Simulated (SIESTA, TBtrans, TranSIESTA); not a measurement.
# Current at 0.3 V through a four-carbon alkanedithiol between aluminium chains: rigid or sliding transmission

## What is wanted

A transmission function at zero bias costs one open-system calculation, while a current–voltage curve costs a new self-consistent calculation at every voltage. It is therefore useful to know how the zero-bias curve should be used at finite bias. One choice holds $T(E)$ fixed while the bias window opens over it. The other lets each half of the junction move in energy with its own lead. This memo tests both at 0.3 V on a left-right symmetric model junction, a four-carbon alkanedithiol between two monatomic aluminium chains.

## From the weak link to two estimates

For coherent, elastic transport the Landauer formula gives

$$I=\frac{2e}{h}\int T(E)\,[f_L(E)-f_R(E)]\,dE,$$

with $T$ per spin and $f_L$, $f_R$ the occupations of the leads.

Let the saturated carbon chain act as one weak link, with matrix element $t'$, between a left and a right end. To lowest order in $|t'|^2$, and for one dominant channel, the golden rule gives the net current

$$I=2e\,\frac{2\pi}{\hbar}\int |t'|^2\rho_L(E)\rho_R(E)\,[f_L-f_R]\,dE,$$

where $\rho_L$ and $\rho_R$ are the densities of states per spin at the two ends. Since $2\pi/\hbar=4\pi^2/h$, comparison with the Landauer formula yields

$$T(E)=4\pi^2|t'|^2\rho_L(E)\rho_R(E).$$

Symmetry makes the two densities equal at zero bias, so that $\rho(E)=\sqrt{T(E)}/(2\pi|t'|)$, with $t'$ taken as constant.

Now raise the left lead by $eV/2$ and lower the right one by the same amount. If the whole voltage drops at the link, the densities become $\rho(E-eV/2)$ and $\rho(E+eV/2)$, and $t'$ cancels:

$$T(E,V)=\sqrt{T(E-eV/2)\,T(E+eV/2)}.$$

Inside the window this pairs filled states of the left end with empty states of the right end. On the zero-bias scale they reach from $-eV$ to $+eV$. The rigid estimate instead keeps $T(E,0)$, as would be right for a level in the middle of the voltage drop.

At zero temperature $f_L-f_R$ is 1 between $-eV/2$ and $+eV/2$ and 0 elsewhere. The current is then

$$I=G_0V\,\bar T,\qquad G_0=\frac{2e^2}{h},$$

with $\bar T$ the mean transmission in the window. Simpson's rule on five equally spaced points gives this mean with weights 1, 4, 2, 4, 1 divided by 12.

| quantity | symbol | value | unit | origin |
| --- | --- | --- | --- | --- |
| size of the bias | $V$ | 0.3 | V | chosen condition |
| zero-bias transmission per spin at −0.300 eV from the Fermi level | $T_0$ | 0.02251 | – | computed [1] |
| zero-bias transmission per spin at −0.225 eV from the Fermi level | $T_1$ | 0.04710 | – | computed [1] |
| zero-bias transmission per spin at −0.150 eV from the Fermi level | $T_2$ | 0.06562 | – | computed [1] |
| zero-bias transmission per spin at −0.075 eV from the Fermi level | $T_3$ | 0.07018 | – | computed [1] |
| zero-bias transmission per spin at +0.000 eV from the Fermi level | $T_4$ | 0.06070 | – | computed [1] |
| zero-bias transmission per spin at +0.075 eV from the Fermi level | $T_5$ | 0.04437 | – | computed [1] |
| zero-bias transmission per spin at +0.150 eV from the Fermi level | $T_6$ | 0.02862 | – | computed [1] |
| zero-bias transmission per spin at +0.225 eV from the Fermi level | $T_7$ | 0.01691 | – | computed [1] |
| zero-bias transmission per spin at +0.300 eV from the Fermi level | $T_8$ | 0.009384 | – | computed [1] |
| level of the transmission function | $\text{level}$ | PBE, DZP atomic-orbital basis | – | computed [1] |

[1] Computed: TBtrans 5.4.2, PBE, numerical atomic orbitals (DZP), PseudoDojo norm-conserving files converted to PSML; open system by non-equilibrium Green functions.

Constants: $G_0$ = 7.7481×10⁻⁵ S.

## Working the sliding estimate

The five points lie at $E=-0.150$, $-0.075$, 0, $+0.075$ and $+0.150$ eV. Each takes one value 0.150 eV below it and one 0.150 eV above it:

$$C_1=\sqrt{T_0T_4}=\sqrt{0.02251\times0.06070}=0.03696$$

$$C_2=\sqrt{T_1T_5}=\sqrt{0.04710\times0.04437}=0.04571$$

$$C_3=\sqrt{T_2T_6}=\sqrt{0.06562\times0.02862}=0.04334$$

$$C_4=\sqrt{T_3T_7}=\sqrt{0.07018\times0.01691}=0.03445$$

$$C_5=\sqrt{T_4T_8}=\sqrt{0.06070\times0.009384}=0.02387$$

Their mean is

$$\bar C=\frac{0.03696+4\times0.04571+2\times0.04334+4\times0.03445+0.02387}{12}=0.03901.$$

With $1\ \mathrm{S\,V}=1\ \mathrm{A}=10^6\ \mathrm{\mu A}$, the current is

$$I_{\rm slide}=7.7481\times10^{-5}\ \mathrm{S}\times0.03901\times0.3\ \mathrm{V}\times10^6\ \mathrm{\mu A/A}=0.907\ \mathrm{\mu A}.$$

## Working the rigid estimate

Here the zero-bias values in the window are used as they stand:

$$\bar T=\frac{0.06562+4\times0.07018+2\times0.06070+4\times0.04437+0.02862}{12}=0.05615,$$

$$I_{\rm rigid}=7.7481\times10^{-5}\ \mathrm{S}\times0.05615\times0.3\ \mathrm{V}\times10^6\ \mathrm{\mu A/A}=1.31\ \mathrm{\mu A}.$$

## The answer and its doubt

The reference is a non-equilibrium Green-function calculation at the same PBE level, with density and potential made self-consistent at 0.3 V.

| quantity | estimate | reference | unit | estimate less reference |
| --- | --- | --- | --- | --- |
| current, sliding halves | 0.907 | 0.925 (a) | µA | −0.018 (−1.9 %) |
| current, rigid transmission | 1.31 | 0.925 (a) | µA | +0.385 (+42 %) |

(a) Full calculation, as in [1].

Sliding halves come much nearer. They miss the computed current by 2 % on the low side, while the rigid curve is 42 % too high. The transmission itself gives a sharper test than the current.

transmission in the bias window at zero bias and in the run under bias (belongs to the reference; energies from the mean of the two chemical potentials) (computed: TBtrans 5.4.2, PBE, numerical atomic orbitals (DZP), PseudoDojo norm-conserving files converted to PSML; open system by non-equilibrium Green functions):

| E (eV) | T, zero bias | T, under bias |
| --- | --- | --- |
| −0.150 | 0.0656 | 0.0397 |
| −0.0750 | 0.0702 | 0.0485 |
| 0 | 0.0607 | 0.0456 |
| 0.0750 | 0.0444 | 0.0361 |
| 0.150 | 0.0286 | 0.0248 |

The sliding values lie below the transmission under bias at all five points, by about 7 % at the lower edge, 5 % in the centre and 4 % at the upper edge. The 2 % hit in the current therefore rests partly on cancelling errors.

The compensating error is the sharp window. Thermal broadening moves weight from inside the window to energies outside it, where the transmission continues to fall. Each edge is spread with variance $\pi^2(k_B\Theta)^2/3$, with $\Theta$ the temperature, so the integral changes by

$$\frac{\pi^2}{6}(k_B\Theta)^2\left[T'(eV/2)-T'(-eV/2)\right].$$

Carried on to the window edges, the slopes under bias are roughly $-0.16$ at the upper edge and $+0.19$ per eV at the lower one. At room temperature this lowers the current by about 3 %, which is the size needed.

The low transmission can be explained by ends that do not quite follow their leads. If each lags by a small energy $\delta$, the sliding transmission rises by the fraction

$$\frac{\delta}{2}\left[\frac{d\ln T}{dE}\bigg|_{E-eV/2}-\frac{d\ln T}{dE}\bigg|_{E+eV/2}\right].$$

With slopes read from neighbouring points, a lag of 0.01 eV gives rises of about 7, 5 and 2 % at the lower edge, centre and upper edge. This has the size and direction of the pattern found, though it falls somewhat more steeply across the window. The explanation is argued, not shown. A change of the barrier's shape under bias may contribute, but a common factor at all energies would not produce the trend.

## What a device number would need

The current of about 0.9 µA belongs to this model junction. Its geometry is built from typical bond lengths, and its chain leads have narrower bands and poorer screening than bulk electrodes. PBE also tends to place molecular resonances too near the Fermi level, which usually makes off-resonant currents too high. Both estimates share these faults with the reference, so their agreement with it does not remove them.

A number for a real contact calls for relaxed geometries, bulk-like electrodes and a better treatment of the level positions, followed by measured current–voltage curves over many contacts. The sliding rule itself should be dropped where several channels matter or a resonance sits inside the molecule.

## What the result says about this junction

The broad maximum in $T(E)$ just below the Fermi level behaves as a property of the two metal–sulphur ends, not of a level shared across the molecule. Its height points the same way: a single level coupled equally to both leads would reach a transmission of 1, whereas this smooth maximum stays near 0.07. At zero bias the maxima of the two ends coincide. The voltage pulls them apart, and the current falls below the rigid estimate. The saturated carbon chain, with its wide gap, is the weak link across which most of the voltage drops.

Measured cost of this study's runs, whether or not they are used above (k-mesh 1×1×2, basis DZP, transverse mesh 1×1), all on 4 MPI ranks of Arm Neoverse V2, shared host:

| program | run | level | formula | atoms | runs | wall time |
| --- | --- | --- | --- | --- | --- | --- |
| SIESTA | SCF | PBE | Al | 4 | 2 | 4.2 s each |
| TranSIESTA | SCF | PBE | Al6H4C2S | 26 | 9 | 19 to 32 s each |
| TBtrans | transmission | PBE | Al6H4C2S | 26 | 2 | 1.6 s each |
| SIESTA | SCF | BLYP | Al | 4 | 1 | 3.9 s |
| TranSIESTA | SCF | BLYP | Al6H4C2S | 26 | 3 | 19 to 29 s each |

Each time is that of one step. Some steps read the files of earlier runs, which need not all be listed here.
